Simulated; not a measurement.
# Magnetic state of Au/1 ML Ni on Au(001), 2 substrate layers from several starts

A self-consistent run ends on one state, which hangs on the start. Several orders of Au/1 ML Ni on Au(001), 2 substrate layers are therefore started and their energies compared.

Main program and level: unnamed code; LDA; plane-wave spin-polarised DFT, collinear, PAW, self-consistent single point; PAW set soft_1.

In doubt: warnings of the run leave room for a lower electronic state (step 2), so energies may not be the lowest and differences between runs may mislead.

**1. Set-up**

The cell holds 4 atoms: 3 Au and 1 Ni. Its edges and angles: a = 2.878 Å, b = 2.878 Å, c = 19.520 Å, α = 90.0°, β = 90.0°, γ = 90.0°. pseudomorphic film on a typed substrate lattice, hard-sphere layer spacings, unrelaxed, 14 A of vacuum. Vacuum lies along c.

**2. Order 1, typed as ferro +**

A self-consistent run from these starting moments shows which magnetic state they lead to.

All moments start parallel, the simplest order.

input.yaml

```yaml
crystal:
  lattice:
    - [2.877925, 0.0, 0.0]
    - [0.0, 2.877925, 0.0]
    - [0.0, 0.0, 19.519603]
  atoms:
    - { symbol: Au, position: [0.0, 0.0, 0.358614] }
    - { symbol: Au, position: [0.5, 0.5, 0.462868] }
    - { symbol: Ni, position: [0.0, 0.0, 0.552127], spin: 1.0 }
    - { symbol: Au, position: [0.5, 0.5, 0.641386] }
magnetization:
  spin_polarized: true
kpoints:
  mp_grid: { grid: [16, 16, 1] }
hamiltonian:
  xc: lda
  pseudopotentials: { kind: paw, paw: { folder: soft_1 }, xc_functional: pbe }
scf:
  occupations: { method: fermi_dirac, width: 0.1 }
  lower_state_search: "off"
checkpoint:
  write: ground.run
  compress: false
  write_wavefunctions: false
  write_every: 100000
```

Launch:

```
$ dft run input.yaml --threads 4 --pin off --max-ram 8192MiB --backend cpu --events-out ev --progress --plain --runs-dir out
```

Numbers of over 12 decimals in the logs are rounded to 6 here.

Output:

```text
Engine: dft, aarch64-unknown-linux-gnu
Pseudopotentials: kind: paw
Pseudopotential: Au, paw, valence charge 19, recommended cutoff 420 eV (normal), soft_1/Au.paw
Pseudopotential: Ni, paw, valence charge 18, recommended cutoff 420 eV (normal), soft_1/Ni.paw
Functional definition: SPW92
  exchange = slater_x
  correlation = pw_c
Crystal: 4 atoms, lattice volume = 161.670 Å³
Basis set: ecut = 420 eV, 3133 PW (Γ)
Bands: 46, of which v1, the nominal top of the filled ones, is band 38 counted from 1 (37 counted from 0)
Symmetry: 8 space group operations
Space group: P4mm (ITA 99), of the structure as read, at distance tolerance 5.4e-5 Å
Magnetic group: BNS 99.163 (UNI 823), of the structure as read, at distance tolerance 5.4e-5 Å
k-points: 45 of 256
Non-local potential: Au, projectors of the file, l = 0: 3, l = 1: 2, l = 2: 2, l = 3: 1
Non-local potential: Ni, projectors of the file, l = 0: 3, l = 1: 2, l = 2: 3, l = 3: 1
PAW form: soft (Blöchl's): semilocal exchange-correlation on the pseudo side does not see the compensation charge
PAW frozen core: Au, regenerated for the run's functional, and the local potential with it (the file was generated under x = pbe(κ = 0.804, μ = 0.219515), c = pbe(β = 0.066725))
PAW frozen core: Ni, regenerated for the run's functional, and the local potential with it (the file was generated under x = pbe(κ = 0.804, μ = 0.219515), c = pbe(β = 0.066725))
PAW one-centre angular grid: Au, 590 points (default); XC on 64 Gauss nodes
PAW one-centre angular grid: Ni, 590 points (default); XC on 64 Gauss nodes
Initial density: superposition of atomic densities (neutral atoms: chi_scale 0, normalization atom)
Starting moments: Σ|m| = 1 μB on 1 of 4 sites
Initial wavefunctions: pseudopotential atomic-orbital guess
Functional: x = slater, c = lda
SCF iter   1: F=—  HF=-44376.284434 eV  |F-HF|=—  |Δ(HF+E_count)|=         —  Δρ=9.97e-2 (↑4.30e-2 ↓9.97e-2)  dr2=5.17e1  dr2_m=1.66e0  M=0.047 μB ∫|m|=0.114 μB  β_m=0.30  ethr=3.10e-3  ⟨swp⟩=8.6  Hψ=18632  notcnv=0  defer=40
preconditioner: auto → LDOS  [metal: Δε(μ)=0.045 eV  Ē_g=8.628 eV  σ=0.100 eV  W_gap=0.11  n_scr=42 (ndim 8)  ℏωp=19.2 eV  f_vac=0.555  D(μ)=1.88/eV (n_scr^D=8)]
spin=Collinear: LDOS preconditioning applied to the charge; magnetization (m = ρ↑ − ρ↓) channel mixes plain (no charge-response kernel on spin).
SCF iter   2: F=—  HF=-44371.436043 eV  |F-HF|=—  |Δ(HF+E_count)|=    4.85e0  Δρ=2.45e-2 (↑2.45e-2 ↓1.76e-2)  dr2=2.22e0  dr2_m=4.76e-2  M=0.502 μB ∫|m|=0.568 μB  β_m=0.30  ethr=3.10e-3  ⟨swp⟩=3.2  Hψ=9244  notcnv=0  defer=179
SCF iter   3: F=—  HF=-44370.958227 eV  |F-HF|=—  |Δ(HF+E_count)|=   4.78e-1  Δρ=1.50e-2 (↑7.26e-3 ↓1.50e-2)  dr2=7.73e-1  dr2_m=1.07e-1  M=0.375 μB ∫|m|=0.440 μB  β_m=0.30  ethr=2.97e-3  ⟨swp⟩=2.4  Hψ=6934  notcnv=0  defer=165
SCF iter   4: F=—  HF=-44370.888209 eV  |F-HF|=—  |Δ(HF+E_count)|=   7.00e-2  Δρ=9.24e-3 (↑9.24e-3 ↓7.41e-3)  dr2=4.47e-1  dr2_m=2.65e-3  M=0.509 μB ∫|m|=0.571 μB  β_m=1.00  ethr=1.03e-3  ⟨swp⟩=2.0  Hψ=5231  notcnv=0  defer=163
SCF iter   5: F=—  HF=-44370.888863 eV  |F-HF|=—  |Δ(HF+E_count)|=   6.54e-4  Δρ=1.56e-2 (↑2.87e-3 ↓1.56e-2)  dr2=5.66e-1  dr2_m=6.55e-2  M=0.331 μB ∫|m|=0.403 μB  β_m=0.30  ethr=5.96e-4  ⟨swp⟩=2.3  Hψ=5907  notcnv=0  defer=164
SCF iter   6: F=—  HF=-44370.861899 eV  |F-HF|=—  |Δ(HF+E_count)|=   2.70e-2  Δρ=3.60e-3 (↑3.60e-3 ↓7.36e-4)  dr2=2.85e-2  dr2_m=4.41e-3  M=0.414 μB ∫|m|=0.480 μB  β_m=1.00  ethr=5.96e-4  ⟨swp⟩=2.0  Hψ=5033  notcnv=0  defer=164
SCF iter   7: F=—  HF=-44370.860471 eV  |F-HF|=—  |Δ(HF+E_count)|=   1.43e-3  Δρ=1.93e-3 (↑1.93e-3 ↓3.10e-4)  dr2=9.30e-3  dr2_m=1.10e-3  M=0.393 μB ∫|m|=0.458 μB  β_m=0.30  ethr=3.80e-5  ⟨swp⟩=2.0  Hψ=6413  notcnv=0  defer=169
SCF iter   8: F=—  HF=-44370.860606 eV  |F-HF|=—  |Δ(HF+E_count)|=   1.35e-4  Δρ=1.56e-3 (↑1.56e-3 ↓1.44e-3)  dr2=9.31e-5  dr2_m=3.30e-3  M=0.372 μB ∫|m|=0.435 μB  β_m=0.30  ethr=1.24e-5  ⟨swp⟩=1.7  Hψ=4303  notcnv=0  defer=169
Mixer restart at iter 8: flushing history
spin-set hold released at iteration 8 (site moments contracting): the magnetisation degrees of freedom join the quasi-Newton model from the next iteration; the mixer history was flushed
SCF iter   9: F=—  HF=-44370.861182 eV  |F-HF|=—  |Δ(HF+E_count)|=   5.76e-4  Δρ=1.87e-3 (↑1.46e-3 ↓1.87e-3)  dr2=3.90e-4  dr2_m=4.09e-3  M=0.359 μB ∫|m|=0.420 μB  β_m=0.30  ethr=1.24e-7  ⟨swp⟩=2.3  Hψ=7132  notcnv=0  defer=169
[...]
SCF iter  30: F=-44370.864404 eV  HF=-44370.864404 eV  |F-HF|=6.67e-8  |Δ(HF+E_count)|=   8.44e-7  Δρ=8.97e-6 (↑8.97e-6 ↓5.36e-6)  dr2=8.09e-8  dr2_m=6.58e-8  M=0.016 μB ∫|m|=0.018 μB  β_m=0.99  ethr=1.33e-10  ⟨swp⟩=1.9  Hψ=14876  notcnv=0
iter 31 did not close the SCF: its close was put off for a magnetic moment that had not settled (scf_convergence_deferred on its scf_iter line)
SCF iter  31: F=-44370.864404 eV  HF=-44370.864404 eV  |F-HF|=3.88e-8  |Δ(HF+E_count)|=   4.40e-7  Δρ=6.18e-6 (↑6.18e-6 ↓2.34e-6)  dr2=4.34e-8  dr2_m=2.47e-8  M=0.009 μB ∫|m|=0.011 μB  β_m=0.99  ethr=1.08e-10  ⟨swp⟩=1.7  Hψ=13184  notcnv=0
iter 32 did not close the SCF: its close was put off for a magnetic moment that had not settled (scf_convergence_deferred on its scf_iter line)
SCF iter  32: F=-44370.864403 eV  HF=-44370.864403 eV  |F-HF|=5.40e-9  |Δ(HF+E_count)|=   1.82e-7  Δρ=2.83e-6 (↑2.83e-6 ↓1.30e-6)  dr2=6.01e-9  dr2_m=5.72e-9  M=0.005 μB ∫|m|=0.005 μB  β_m=1.00  ethr=5.78e-11  ⟨swp⟩=1.7  Hψ=13662  notcnv=0
iter 33 did not close the SCF: its close was put off for a magnetic moment that had not settled (scf_convergence_deferred on its scf_iter line)
SCF iter  33: F=-44370.864403 eV  HF=-44370.864403 eV  |F-HF|=5.65e-9  |Δ(HF+E_count)|=   5.43e-8  Δρ=1.03e-6 (↑4.69e-7 ↓1.03e-6)  dr2=6.11e-9  dr2_m=1.71e-10  M=0.001 μB ∫|m|=0.001 μB  β_m=1.00  ethr=8.01e-12  ⟨swp⟩=1.8  Hψ=14842  notcnv=0
iter 34 met the thresholds in force, and the SCF goes on: an eigenvalue changes by 4.82 meV, over its tolerance of 1.00 meV (output.eigenvalues, Limitations)
SCF iter  34: F=-44370.864403 eV  HF=-44370.864403 eV  |F-HF|=1.80e-9  |Δ(HF+E_count)|=   1.55e-9  Δρ=5.08e-7 (↑3.87e-7 ↓5.08e-7)  dr2=1.84e-9  dr2_m=7.55e-12  M=0.000 μB ∫|m|=0.000 μB  β_m=0.90  ethr=8.01e-12  ⟨swp⟩=1.0  Hψ=11826  notcnv=0
SCF iter  35: F=-44370.864403 eV  HF=-44370.864403 eV  |F-HF|=1.75e-10  |Δ(HF+E_count)|=  6.55e-11  Δρ=1.18e-7 (↑1.18e-7 ↓1.12e-7)  dr2=1.18e-11  dr2_m=1.84e-11  M=0.000 μB ∫|m|=0.000 μB  ethr=2.45e-12  ⟨swp⟩=1.2  Hψ=9765  notcnv=0
SCF 1 converged in 35 iterations: F = -44370.864403 eV  dr2 = 1.18e-11
  greatest PAW one-centre occupation: 1.001 electrons in one spin orbital (limit 2), on the Ni atom at site 2 (counted from 0), in its partial waves of l = 1
No search for a lower state was made along the close's negative reading: the deck asks for none (scf.lower_state_search: off) (following: asked_to_warn; scf.lower_state_search in the input reference).
SCF converged after 35 iterations
an eigenvalue changed by more than its tolerance at an iteration that met the thresholds in force, so the SCF went on 1 time: the last check found none over its tolerance
Magnetization: 0.0002 μB (37.5001 up, 37.4999 down)
Absolute magnetization: 0.0003 μB (∫|ρ↑−ρ↓|, with the PAW one-centre terms)
Spin contamination: 0.0000 ħ² per cell (⟨S²⟩ above its minimum at these occupations)
Per-site moments (μB) at R_I (Å): [(-1.6089240901455257e-6, 1.187143), (6.161796799469597e-6, 1.105072), (0.000230159, 1.105072), (7.0079172603653065e-6, 1.105072)]
Free energy (F): -44370.864403 eV
Harris-Foulkes:  -44370.864403 eV  (|F-HF|=1.75e-10)
Internal energy: -44370.752396 eV  (E = F + TS)
E sigma→0 (E₀):  -44370.808400 eV
Entropy (-TS):   -0.112007 eV (-28.002 meV/atom)
Fermi energy:    4.075164 eV
--- Per-component energies (eV) ---
  E_band       = -2057.273897
  E_kinetic    = 2070.984413
  E_local      = -87459.586830  (includes V_loc(G=0)·N_el)
  E_nonlocal   = 206.053794
  E_hartree    = 42929.872122
  E_xc         = -750.414424
  E_vxc        = -923.885984  (∫ρ·V_xc dr)
  E_paw        = -29936.910397  (= ΣΔE_a)
  E_vpaw       = -1810.589206  (= ΣTr[D̂ρ^β])
  E_aug_tail   = 0.005299  (compensation charges beyond the density's cutoff)
  E_ewald      = 28567.241269
  E_core_change = 2.002359  (= ΣΔE_core)
  E_smearing   = -0.112007  (= −TS)
  E_closure    = -0.000000  (closes the sum)
  Σ components = -44370.864403   (vs F -44370.864403, Δ=0.00e0)
```

The job ended after 44 s (4 threads of Arm Neoverse V2, shared host; peak memory 0.71 GiB; 2.9 min of CPU time).

Site moment by atom:

```tsv
atom	site moment (μB)
Au1	0.0000
Au2	0.0000
Ni3	0.0002
Au4	0.0000
```

The run ends non-magnetic by the rule used here (no moment over 0.15 μB; the largest is 0.000).

**3. Run 2 (antiferro q=(1/2,1/2,0) +−)**

Wavevectors q are in fractions of the reciprocal vectors of the first cell as typed.

Opposed moments come next; the k mesh has the same density, so that energies compare.

The cell is doubled to 8 atoms to hold this order.

input.yaml, the sections that differ from step 2:

```yaml
crystal:
  lattice:
    - [5.75585, 0.0, 0.0]
    - [2.877925, 2.877925, 0.0]
    - [0.0, 0.0, 19.519603]
  atoms:
    - { symbol: Au, position: [0.0, 0.0, 0.358614] }
    - { symbol: Au, position: [0.5, 0.0, 0.358614] }
    - { symbol: Au, position: [0.0, 0.5, 0.462868] }
    - { symbol: Au, position: [0.5, 0.5, 0.462868] }
    - { symbol: Ni, position: [0.0, 0.0, 0.552127], spin: 1.0 }
    - { symbol: Ni, position: [0.5, 0.0, 0.552127], spin: -1.0 }
    - { symbol: Au, position: [0.0, 0.5, 0.641386] }
    - { symbol: Au, position: [0.5, 0.5, 0.641386] }
kpoints:
  mp_grid: { grid: [8, 16, 1] }
# magnetization, hamiltonian, scf, checkpoint: as in step 2
```

Output:

```text
[...]
Crystal: 8 atoms, lattice volume = 323.340 Å³
Basis set: ecut = 420 eV, 6305 PW (Γ)
Bands: 92, of which v1, the nominal top of the filled ones, is band 75 counted from 1 (74 counted from 0)
[... 1 set-up line left out ...]
[...]
k-points: 25 of 128
[...]
Starting moments: Σ|m| = 2 μB on 2 of 8 sites
Starting magnetic order: antiferromagnet; a translation exchanges its spin sublattices: spin-degenerate at every k-point
[...]
SCF iter   1: F=—  HF=-88752.575215 eV  |F-HF|=—  |Δ(HF+E_count)|=         —  Δρ=7.67e-2 (↑7.67e-2 ↓7.67e-2)  dr2=1.03e2  dr2_m=3.29e0  M=0.000 μB ∫|m|=0.223 μB  β_m=0.30  ethr=3.10e-3  ⟨swp⟩=7.6  Hψ=9711  notcnv=0  defer=77
[...]
SCF iter  18: F=-88741.728811 eV  HF=-88741.728811 eV  |F-HF|=7.86e-10  |Δ(HF+E_count)|=   1.55e-7  Δρ=4.22e-7 (↑4.22e-7 ↓4.22e-7)  dr2=1.83e-9  dr2_m=9.39e-11  M=0.000 μB ∫|m|=0.000 μB  ethr=6.69e-12  ⟨swp⟩=1.1  Hψ=5763  notcnv=0
WARN: the starting moments were not kept: the SCF closed with an absolute magnetisation of 6.6e-6 μB, where they sum to 2 μB in size (2 sites). That is at most 0.1 of that sum. Measured as dr2_m measures the in/out step, that magnetisation stands 2.5e-11 eV from none, at or under the dr2_threshold of 1.0e-7 eV: it is no larger than a step whose dr2_m would equal this threshold. The system may hold no moment; this SCF [...]
SCF 1 converged in 18 iterations: F = -88741.728811 eV  dr2 = 1.83e-9
[...]
SCF converged after 18 iterations
Magnetization: 0.0000 μB (75.0000 up, 75.0000 down)
Absolute magnetization: 0.0000 μB (∫|ρ↑−ρ↓|, with the PAW one-centre terms)
[...]
Per-site moments (μB) at R_I (Å): [(-9.249587738417011e-8, 1.187143), (9.249587738417013e-8, 1.187143), (1.3752973369727713e-16, 1.105072), (-1.3752977122673517e-16, 1.105072), (-1.6766662419567144e-6, 1.105072), (1.6766662419567142e-6, 1.105072), (1.2361453771396111e-16, 1.105072), (-1.2361459194154716e-16, 1.105072)]
Free energy (F): -88741.728811 eV
[...]
Internal energy: -88741.504798 eV  (E = F + TS)
E sigma→0 (E₀):  -88741.616804 eV
Entropy (-TS):   -0.224012 eV (-28.002 meV/atom)
Fermi energy:    4.075162 eV
[...]
```

It took 24 s on 4 threads; peak memory 1.3 GiB; 91 s of CPU time.

The site moment vanishes on all atoms.

The run ends non-magnetic by the rule used here (no moment over 0.15 μB; the largest is 0.000).

**4. What came out**

```
lowest state found        : non-magnetic
starts that kept a moment : 0 of 2
```

In words: None of the 2 starts keeps a moment, so these runs find no magnetism at this level; orders in larger cells may still exist. The runs' energies spread over under 0.001 meV an atom.

**Limits.** Only free energies at a smearing of 0.1 eV are compared; with states at the Fermi level the differences shift at zero width. Only the starts of this study were tried, which is no proof of the ground state: further patterns and wavevectors are not in the ranking. The program's own search for lower states was off in the run that this rests on.

[Logs and program files are shortened in this print: banners, set-up blocks, solver, clock and traceback lines can be left out without a mark of their own.]

[Logs are printed without paths, hosts, clocks, repeated set-up lines and the standing remarks that a program may print on its own settings, such as how far it seeks lower states.]

[Hosts, paths, dates, database ids (printed as entryN), source tags and the programs' standing remarks are cut or masked in the printed files.]

[Where a cell is said to come from a database of computed structures, the database is the Materials Project.]
